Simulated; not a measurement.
**LaAs (Fm-3m): phonons along a line and the smearing**

Does LaAs (Fm-3m) have a Kohn anomaly or a soft branch that a wide smearing hides?

Main program and level: unnamed code; DFT PBEsol, scalar-relativistic, plane waves, PAW; PAW set soft_1.

### 1. Set-up

The structure is cubic, space group Fm-3m (No. 225). The conventional cell has a = 6.151 Å, b = 6.151 Å, c = 6.151 Å, α = 90.00°, β = 90.00°, γ = 90.00°. Nearest to La lie 6 As at 3.08 Å. As has 6 La at 3.08 Å nearest. Farther neighbours are not listed.

### 2. Relaxing cell and atoms

Lattice constant and positions set the bands and the force constants, so the cell is relaxed first.

Contents of input.yaml:

```yaml
crystal:
  lattice:
    - [0.0, 3.0755, 3.0755]
    - [3.0755, 0.0, 3.0755]
    - [3.0755, 3.0755, 0.0]
  atoms:
    - { symbol: La, position: [0.5, 0.5, 0.5] }
    - { symbol: As, position: [0.0, 0.0, 0.0] }
kpoints:
  mp_grid: { grid: [8, 8, 8] }
hamiltonian:
  xc: pbesol
  pseudopotentials: { kind: paw, paw: { folder: soft_1 }, xc_functional: pbe }
scf:
  occupations: { method: gaussian, width: 0.1 }
output:
  forces: true
  stress: true
  eigenvalues: true
relax:
  adjacent_minimum: "off"
  f_tol: 0.005
  max_steps: 80
  cell: { stress_tol: 0.05 }
```

Started as:

```console
> dft run input.yaml --threads 4 --pin off --max-ram 12288MiB --backend cpu --events-out ev --progress --plain --runs-dir out
```

Numbers of over 12 decimals in the logs are rounded to 6 here.

What it wrote:

```text
[the first part of the log is left out]
  E_xc         = -212.506298
  E_vxc        = -219.273602  (∫ρ·V_xc dr)
  E_paw        = -7300.171408  (= ΣΔE_a)
  E_vpaw       = -187.993762  (= ΣTr[D̂ρ^β])
  E_aug_tail   = -0.000009  (compensation charges beyond the density's cutoff)
  E_ewald      = -2292.407655
  E_core_change = 1.135466  (= ΣΔE_core)
  E_smearing   = -0.001829  (= −TS)
  E_closure    = 0.000000  (closes the sum)
  Σ components = -10977.571924   (vs F -10977.571924, Δ=0.00e0)
--- Forces (eV/Å), atoms counted from 1 ---
  atom   1  La     0.00000000    -0.00000000    -0.00000000
  atom   2  As    -0.00000000     0.00000000     0.00000000
  max |Σ_I F_I| component: 6.06e-30 eV/Å
--- Stress (GPa, compression-positive) ---
       -0.038282      -0.000000      -0.000000
       -0.000000      -0.038282      -0.000000
        0.000000       0.000000      -0.038282
  P = ⅓ Tr σ = -0.0383 GPa (-0.383 kbar)
--- Band table (eV; the first three rows and the last of 29) ---
  k-point 0: bands = ["-24.1857", "-24.1857", "-24.1738", "-24.1738", "-24.1738", "-22.1103", "-5.6477", "-5.6477", "-5.6477", "-0.0951", "9.9479", "9.9479", "9.9479", "11.4605", "11.4605", "11.4605", "12.2303"]
  k-point 1: bands = ["-24.1858", "-24.1858", "-24.1738", "-24.1737", "-24.1737", "-22.1042", "-5.7577", "-5.6529", "-5.6529", "0.1050", "9.1714", "9.4915", "9.4915", "11.4558", "11.6611", "11.6611", "12.4282"]
  k-point 2: bands = ["-24.1859", "-24.1859", "-24.1737", "-24.1736", "-24.1736", "-22.0893", "-6.0020", "-5.6653", "-5.6653", "0.5879", "7.9252", "8.7723", "8.7723", "11.5642", "12.0656", "12.0656", "12.6147"]
  k-point 28: bands = ["-24.1898", "-24.1858", "-24.1735", "-24.1735", "-24.1731", "-22.0494", "-5.9661", "-5.9661", "-5.8852", "0.6532", "8.0619", "8.6893", "8.6893", "11.8981", "11.8981", "12.5568", "12.5568"]
--- Relaxed structure (3 steps of the walk, 3 accepted, 1 SCFs on fresh bases) ---
  F+E_penalty+E_count = -10977.57192427 eV   max|allowed force component| = 3.279e-30 eV/Å   (the final SCF, on the basis selected at the relaxed cell)
  cell:  # Å, volume = 57.0744 Å³
    - [0, 3.055885, 3.055885]
    - [3.055885, 0, 3.055885]
    - [3.055885, 3.055885, 0]
  atoms:
    - { symbol: La, position: [0.5, 0.5, 0.5] }
    - { symbol: As, position: [0, 0, 0] }
```

Run time: 2.7 s. Hardware: 4 threads of Arm Neoverse V1, shared host; peak memory 0.39 GiB.

The steps of the relaxation:

```
step  energy less that of the first step (eV)  largest force component (eV/Å)  pressure (GPa)  volume (Å³)
   1                                   0.0000                          0.0000           -1.34        58.18
   2                                  -0.0006                          0.0000            1.36        55.99
   3                                  -0.0049                          0.0000           -0.04        57.07
   4                                  -0.0048                          0.0000           -0.04        57.07
```

The log counts 1 steps on a newly chosen plane-wave basis, not all of them marked here; energy and pressure can jump at such steps.

```
conventional cell, symmetrised  before  after  change
                         a (Å)   6.151  6.112  -0.6 %
                         b (Å)   6.151  6.112  -0.6 %
                         c (Å)   6.151  6.112  -0.6 %
              volume (Å³/atom)   29.09  28.54  -1.9 %
```

The relaxed structure:

```cif
data_structure
_symmetry_space_group_name_H-M 'P 1'
_symmetry_Int_Tables_number 1
_cell_length_a 4.3217
_cell_length_b 4.3217
_cell_length_c 4.3217
_cell_angle_alpha 60.000
_cell_angle_beta 60.000
_cell_angle_gamma 60.000
_cell_volume 57.07
loop_
_atom_site_label
_atom_site_type_symbol
_atom_site_fract_x
_atom_site_fract_y
_atom_site_fract_z
_atom_site_occupancy
La1 La 0.50000 0.50000 0.50000 1
As2 As 0.00000 0.00000 0.00000 1
```

This step gave:

| Property | Result |
| --- | --- |
| pressure | -0.03828 GPa |
| volume per atom | 28.54 Å³/atom |
| metallic on mesh | yes |
| gap on the k-mesh | 0 eV |

The largest force is now zero by symmetry and the largest stress component 0.038 GPa, small enough for phonons.

### 3. Wavevectors along a line: Fermi–Dirac smearing of 0.1 eV

Each wavevector is solved by itself, so no interpolation smooths a dip of the branch.

Contents of input.yaml:

```yaml
crystal:
  lattice:
    - [0.0, 3.0558850998, 3.0558850998]
    - [3.0558850998, 0.0, 3.0558850998]
    - [3.0558850998, 3.0558850998, 0.0]
  atoms:
    - { symbol: La, position: [0.5, 0.5, 0.5] }
    - { symbol: As, position: [0.0, 0.0, 0.0] }
kpoints:
  mp_grid: { grid: [16, 16, 16] }
hamiltonian:
  xc: pbesol
  pseudopotentials: { kind: paw, paw: { folder: soft_1 }, xc_functional: pbe }
scf:
  occupations: { method: fermi_dirac, width: 0.1 }
output:
  eigenvalues: true
phonons:
  method: dfpt
  qpoints:
    - [0, 0, 0]
    - [0.0625, 0.0, 0.0625]
    - [0.1875, 0.0, 0.1875]
    - [0.3125, 0.0, 0.3125]
    - [0.4375, 0.0, 0.4375]
```

What it wrote:

```text
[...]
Crystal: 2 atoms, lattice volume = 57.074 Å³
Basis set: ecut = 420 eV, 1139 PW (Γ), exchange–correlation on 60×60×60 points (8 copies of the dense FFT grid, shifted against one another)
Bands: 17, of which v1, the nominal top of the filled ones, is band 13 counted from 1 (12 counted from 0)
Symmetry: 48 space group operations
k-points: 145 of 4096
[...]
SCF iter   1: F=—  HF=-10977.933580 eV  |F-HF|=—  |Δ(HF+E_count)|=         —  Δρ=3.71e-2  dr2=1.06e0  ethr=3.10e-3  ⟨swp⟩=4.0  Hψ=9950  notcnv=0
[...]
SCF iter  10: F=-10977.577556 eV  HF=-10977.577556 eV  |F-HF|=0.00e0  |Δ(HF+E_count)|=  9.64e-11  Δρ=6.17e-8  dr2=1.28e-12  ethr=1.00e-12  ⟨swp⟩=5.6  Hψ=14488  notcnv=0
the search or the solves at the SCF's close seem to have found levels that the self-consistency loop had missed (the run counts 2). By its estimate they hold under 1e-12 electrons; where the run keeps them, the occupations were computed again with them
SCF 1 converged in 10 iterations: F = -10977.577556 eV  dr2 = 1.28e-12
[...]
NSCF: frozen V_eff on 145 k-points
WARN: eigensolver did not converge in 10 slots of this pass, the one above among them; of largest residual over every band (k=21): 1 band(s) unlocked (lowest unlocked band 16, counted from 0; max residual 3.24e-4 eV among the unlocked bands, 3.24e-4 eV over every band); of lowest unlocked band (k=11): band 16
[...]
DFPT response loops at q = (0, 0, 0) (fractional): preconditioner auto → Kerker (q_TF=auto, 2.393 Å⁻¹) (partly filled bands, converged f_vac=0.000); β = 1.00, the filter's whole step (`scf.mixing.beta` (0.50) is not read by the response loops under this deck's `scf.mixing.preconditioner`; to damp them name `kerker` or `kerker_dos`, under which they read `scf.mixing.beta`, and type it under 1.00, their step now; both keys bind the ground state too); Broyden in place of MSR1
[...]
SCF converged after 10 iterations
Free energy (F): -10977.577556 eV
[...]
Internal energy: -10977.568640 eV  (E = F + TS)
E sigma→0 (E₀):  -10977.573098 eV
Entropy (-TS):   -0.008916 eV (-4.458 meV/atom)
Fermi energy:    9.891840 eV
[...]
--- Band table (eV; the first three rows and the last of 145) ---
  k-point 0: bands = [... 9 lower, -0.0980, 9.9458, 9.9458, 9.9458, 11.4607, 11.4607, 11.4607, 12.2306]
  k-point 1: bands = [... 9 lower, -0.0459, 9.7104, 9.8092, 9.8092, 11.4609, 11.5168, 11.5168, 12.2960]
  k-point 2: bands = [... 9 lower, 0.1020, 9.1697, 9.4896, 9.4896, 11.4558, 11.6613, 11.6613, 12.4285]
  k-point 144: bands = [... 9 lower, 0.6500, 8.0602, 8.6880, 8.6880, 11.8980, 11.8980, 12.5571, 12.5571]
--- Phonons (Γ-DFPT): 2 representative perturbations + reference (Σ response iterations 6) ---
  ASR residual: 3.632e-5 → 0.000e0 eV/Å²; symmetrization residual: 5.108e-7 eV/Å²
  ASR residual per site (eV/Å²): 3.63e-5 1.68e-5
  Γ frequencies (cm⁻¹): 0.00 0.00 0.00 130.99 130.99 130.99
  non-analytic LO–TO correction: not included (Born effective charges unavailable; polar crystals: no LO–TO splitting at Γ)
--- Phonons (arbitrary-q DFPT): 5 explicit q-points ---
  q = [0, 0, 0] (of the zone-centre solve; hermiticity 3.33e-7, symmetrization 3.34e-12): -0.00 0.00 0.00 130.99 130.99 130.99
  q = [0.0625, 0, 0.0625] (4 solved perturbations in 3616 linear systems a pass and spin channel, the states on 1160 of 4096 k-point pairs; hermiticity 1.69e-7, symmetrization 5.22e-11): 14.37 14.37 34.77 133.05 133.05 145.35
[...]
sum rule: each row above includes the acoustic sum rule's correction from the zone centre's row sums; it moved no ω² by more than (0.27 cm⁻¹)²
```

It took 6.5 min on 4 threads; peak memory 3.1 GiB.

Each wavevector solved by linear response. The frequency by |q| along the line:

```
|q| along the line (Å⁻¹)  mode 1 = mode 2 (cm⁻¹)  mode 3 (cm⁻¹)  mode 4 = mode 5 (cm⁻¹)  mode 6 (cm⁻¹)
                   0.000                       0              0                     131            131
                   0.129                    14.4           34.8                     133            145
                   0.386                    40.5           92.9                     139            170
                   0.642                    62.1            125                     141            154
                   0.899                    75.8            116                     138            151
```

### 4. Phonons along a line: Fermi–Dirac smearing of 0.25 eV

The smearing blurs the Fermi surface that screens the phonons; a Fermi–Dirac width is an electronic temperature.

input.yaml: that of step 3 with these lines changed.

```diff
@@ -14,3 +14,3 @@
 scf:
-  occupations: { method: fermi_dirac, width: 0.1 }
+  occupations: { method: fermi_dirac, width: 0.25 }
 output:
```

Wider smearing eases the sum over k-points of a metal but moves the result away from its zero-temperature value.

What it wrote:

```text
band count auto-derived: 19 (N_el = 26.0; filled up to band 13; 17 by the electrons, moments and atoms)
[...]
Crystal: 2 atoms, lattice volume = 57.074 Å³
Basis set: ecut = 420 eV, 1139 PW (Γ), exchange–correlation on 60×60×60 points (8 copies of the dense FFT grid, shifted against one another)
Bands: 19, of which v1, the nominal top of the filled ones, is band 13 counted from 1 (12 counted from 0)
Symmetry: 48 space group operations
k-points: 145 of 4096
[...]
SCF iter   1: F=—  HF=-10977.990750 eV  |F-HF|=—  |Δ(HF+E_count)|=         —  Δρ=3.75e-2  dr2=1.14e0  ethr=3.10e-3  ⟨swp⟩=5.2  Hψ=23730  notcnv=0
automatic band count: the SCF goes on with 25 bands, as 19 were too few: they end inside the smearing window of the response
[...]
SCF iter   2: F=—  HF=-10977.697227 eV  |F-HF|=—  |Δ(HF+E_count)|=   2.94e-1  Δρ=2.03e-2  dr2=2.34e-1  ethr=3.10e-3  ⟨swp⟩=2.6  Hψ=7085  notcnv=0
[...]
SCF iter  11: F=-10977.616076 eV  HF=-10977.616076 eV  |F-HF|=0.00e0  |Δ(HF+E_count)|=  4.18e-11  Δρ=1.92e-8  dr2=1.10e-13  ethr=1.00e-12  ⟨swp⟩=5.9  Hψ=12410  notcnv=0
SCF 1 converged in 11 iterations: F = -10977.616076 eV  dr2 = 1.10e-13
[...]
SCF converged after 11 iterations
Free energy (F): -10977.616076 eV
[...]
Internal energy: -10977.495015 eV  (E = F + TS)
E sigma→0 (E₀):  -10977.555546 eV
Entropy (-TS):   -0.121062 eV (-60.531 meV/atom)
Fermi energy:    10.018071 eV
[...]
--- Band table (eV; the first three rows and the last of 145) ---
  k-point 0: bands = [... 9 lower, -0.1184, 9.9344, 9.9344, 9.9344, 11.4643, 11.4643, 11.4643, 12.2481, ... 8 higher]
  k-point 1: bands = [... 9 lower, -0.0661, 9.6993, 9.7980, 9.7980, 11.4651, 11.5206, 11.5206, 12.3133, ... 8 higher]
  k-point 2: bands = [... 9 lower, 0.0819, 9.1591, 9.4787, 9.4787, 11.4609, 11.6659, 11.6659, 12.4459, ... 8 higher]
  k-point 144: bands = [... 9 lower, 0.6284, 8.0493, 8.6798, 8.6798, 11.9066, 11.9066, 12.5754, 12.5754, ... 8 higher]
[...]
ASR residual: 2.162e-5 → 0.000e0 eV/Å²; symmetrization residual: 2.072e-6 eV/Å²
  ASR residual per site (eV/Å²): 2.16e-5 1.90e-5
  Γ frequencies (cm⁻¹): 0.00 0.00 0.00 141.40 141.40 141.40
[...]
--- Phonons (arbitrary-q DFPT): 5 explicit q-points ---
[...]
```

Wall time 9.5 min (4 threads); peak memory 3.8 GiB.

Each wavevector solved by linear response. Frequency against |q| along the line:

```
|q| along the line (Å⁻¹)  mode 1 = mode 2 (cm⁻¹)  mode 3 (cm⁻¹)  mode 4 = mode 5 (cm⁻¹)  mode 6 (cm⁻¹)
                   0.000                       0              0                     141            141
                   0.129                    14.0           34.6                     142            145
                   0.386                    39.6           92.1                     145            159
                   0.642                    60.6            124                     146            151
                   0.899                    73.7            113                     145            151
```

Against step 3 (now smearing width 0.25 eV), the free energy moves by -19.3 meV an atom.

### 5. Phonons along a line: Fermi–Dirac smearing of 0.04 eV

Each wavevector is solved by itself, so no interpolation smooths a dip of the branch.

input.yaml: that of step 4 with these lines changed.

```diff
@@ -14,3 +14,3 @@
 scf:
-  occupations: { method: fermi_dirac, width: 0.25 }
+  occupations: { method: fermi_dirac, width: 0.04 }
 output:
```

Narrower smearing comes nearer the zero-temperature value but asks more of the mesh.

What it wrote:

```text
[...]
Crystal: 2 atoms, lattice volume = 57.074 Å³
Basis set: ecut = 420 eV, 1139 PW (Γ), exchange–correlation on 60×60×60 points (8 copies of the dense FFT grid, shifted against one another)
Bands: 17, of which v1, the nominal top of the filled ones, is band 13 counted from 1 (12 counted from 0)
Symmetry: 48 space group operations
k-points: 145 of 4096
[...]
SCF iter   1: F=—  HF=-10977.928418 eV  |F-HF|=—  |Δ(HF+E_count)|=         —  Δρ=3.71e-2  dr2=1.05e0  ethr=3.10e-3  ⟨swp⟩=4.0  Hψ=10074  notcnv=0
[...]
SCF iter  10: F=-10977.574474 eV  HF=-10977.574474 eV  |F-HF|=5.46e-12  |Δ(HF+E_count)|=  1.49e-10  Δρ=6.31e-8  dr2=1.80e-12  ethr=1.00e-12  ⟨swp⟩=5.3  Hψ=14056  notcnv=0
[...]
SCF 1 converged in 10 iterations: F = -10977.574474 eV  dr2 = 1.80e-12
[...]
SCF converged after 10 iterations
Free energy (F): -10977.574474 eV
[...]
Internal energy: -10977.573642 eV  (E = F + TS)
E sigma→0 (E₀):  -10977.574058 eV
Entropy (-TS):   -0.000832 eV (-0.416 meV/atom)
Fermi energy:    9.856419 eV
[...]
--- Band table (eV; the first three rows and the last of 145) ---
  k-point 0: bands = [... 9 lower, -0.0947, 9.9481, 9.9481, 9.9481, 11.4605, 11.4605, 11.4605, 12.2304]
  k-point 1: bands = [... 9 lower, -0.0426, 9.7126, 9.8114, 9.8114, 11.4608, 11.5166, 11.5166, 12.2959]
  k-point 2: bands = [... 9 lower, 0.1053, 9.1717, 9.4917, 9.4917, 11.4558, 11.6612, 11.6612, 12.4283]
  k-point 144: bands = [... 9 lower, 0.6536, 8.0621, 8.6894, 8.6894, 11.8983, 11.8983, 12.5572, 12.5572]
[...]
ASR residual: 3.946e-5 → 0.000e0 eV/Å²; symmetrization residual: 5.513e-7 eV/Å²
  ASR residual per site (eV/Å²): 3.95e-5 2.00e-5
  Γ frequencies (cm⁻¹): 0.00 0.00 0.00 128.42 128.42 128.42
[...]
--- Phonons (arbitrary-q DFPT): 5 explicit q-points ---
[...]
```

Wall time 6.6 min (4 threads); peak memory 3.2 GiB.

[end of part 1 of 2]

[Logs are printed without paths, hosts, clocks, repeated set-up lines and the standing remarks that a program may print on its own settings, such as how far it seeks lower states.]

[Hosts, paths, dates, database ids (printed as entryN), source tags and the programs' standing remarks are cut or masked in the printed files.]
